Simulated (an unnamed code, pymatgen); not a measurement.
# What does Cr2Mo look like in a diffractometer?

Space group Fd-3m (no. 227, origin choice 1), a = 6.8045 Å.

```csv
site,atom,x,y,z
8a,Mo,1/2,0,1/2
16d,Cr,1/8,7/8,3/8
```

The structure is made up (other elements in a known structure type) and was relaxed with DFT (PBE) in that symmetry; it need not be stable.

Predict the lines for X-rays of λ = 1.2398 Å, 0° to 80° (lines of intensity 2 or more), with isotropic B of 0.44 Å² (Mo) and 0.55 Å² (Cr).

| 2θ (°) | d (Å) | I | hkl |
| --- | --- | --- | --- |
| 18.158 | 3.9286 | 2.8 | 111 |
| 29.864 | 2.4057 | 52.4 | 220 |
| 35.174 | 2.0516 | 100.0 | 311 |
| 36.792 | 1.9643 | 21.4 | 222 |
| 53.014 | 1.3890 | 17.1 | 422 |
| 56.508 | 1.3095 | 26.6 | 511, 333 |
| 62.042 | 1.2029 | 19.4 | 440 |
| 70.364 | 1.0759 | 6.6 | 620 |
| 73.367 | 1.0377 | 7.8 | 533 |
| 74.357 | 1.0258 | 4.6 | 622 |

The strongest lines are 311 at 35.17°, 220 at 29.86° and 511+333 at 56.51°. Calculated with pymatgen: kinematic powder X-ray diffraction, neutral independent atoms without anomalous dispersion, Lorentz-polarisation factor of an unpolarised beam without monochromator.

Intensity goes as |F|² × multiplicity × Lorentz-polarisation factor, with F = Σ f exp(−B s²) × Σ exp 2πi(hx + ky + lz) over the elements, s = sin θ/λ (f in electrons):

| hkl | s (Å⁻¹) | Mo: f·T × phase sum | Cr: f·T × phase sum | abs F | m | LP | I |
| --- | --- | --- | --- | --- | --- | --- | --- |
| 311 | 0.244 | 30.14 × (4.00+4.00i) | 16.20 × (5.66+5.66i) | 300.1 | 24 | 19.2 | 100.0 |
| 622 | 0.487 | 20.00 × (0.00) | 9.17 × (0.00+16.00i) | 146.7 | 24 | 3.7 | 4.6 |
| 220 | 0.208 | 32.18 × (8.00) | 17.57 × (0.00) | 257.4 | 12 | 27.3 | 52.4 |

For 311, |F| is 60 % of what all atoms in phase would give; for 622 it is 48 %.

Give the powder pattern for neutrons of λ = 1.5402 Å, 2θ from 0° to 120° (all lines; no thermal factor).

```
 2θ (°)   d (Å)      I       hkl
 22.609  3.9286    2.0       111
 37.339  2.4057   43.2       220
 44.093  2.0516  100.0       311
 46.164  1.9643   23.2       222
 53.834  1.7011    0.1       400
 59.118  1.5611    1.1       331
 67.345  1.3890   32.8       422
 72.041  1.3095   62.3  511, 333
 79.616  1.2029   57.7       440
 84.065  1.1502    1.4       531
 91.415  1.0759   23.4       620
 95.828  1.0377   35.4       533
 97.306  1.0258   26.4       622
103.275  0.9821    0.1       444
107.848  0.9528    1.2  711, 551
115.758  0.9093   43.9       642
```

The strongest lines are 311 at 44.09°, 511+333 at 72.04° and 440 at 79.62°. Calculated with pymatgen: kinematic powder neutron diffraction, constant wavelength, bound coherent scattering lengths of natural elements, Lorentz factor 1/(sin² θ cos θ), nuclear scattering alone.

Intensity goes as |F|² × multiplicity × Lorentz factor, with F = Σ b exp(−B s²) × Σ exp 2πi(hx + ky + lz) over the elements, s = sin θ/λ (b in fm):

| hkl | s (Å⁻¹) | Mo: b·T × phase sum | Cr: b·T × phase sum | abs F | m | L | I |
| --- | --- | --- | --- | --- | --- | --- | --- |
| 311 | 0.244 | 6.71 × (4.00+4.00i) | 3.63 × (5.66+5.66i) | 67.1 | 24 | 7.7 | 100.0 |
| 111 | 0.127 | 6.71 × (4.00-4.00i) | 3.63 × (-5.66+5.66i) | 8.9 | 8 | 26.5 | 2.0 |
| 531 | 0.435 | 6.71 × (4.00+4.00i) | 3.63 × (-5.66-5.66i) | 8.9 | 48 | 3.0 | 1.4 |

For 311, |F| is 60 % of what all atoms in phase would give; for 111 it is 8 %.

Scattering powers: Mo Z = 42, b = 6.715 fm and Cr Z = 24, b = 3.635 fm.

Run times and hardware (Cr2Mo), all on 4 threads of Arm Neoverse V1, shared host:

| program | run | level | atoms | k-mesh | cutoff | wall time |
| --- | --- | --- | --- | --- | --- | --- |
| pymatgen | X-ray powder pattern | – | – | – | – | 1.4 s |
| pymatgen | neutron powder pattern | – | – | – | – | 1.4 s |
| unnamed code | cell relaxation | PBE, spin-polarised | 6 | 7×7×7 | 420 eV | 19 s |

[Logs are printed without paths, hosts, clocks, repeated set-up lines and the standing remarks that a program may print on its own settings, such as how far it seeks lower states.]

[A formula made up here can match a known compound.]
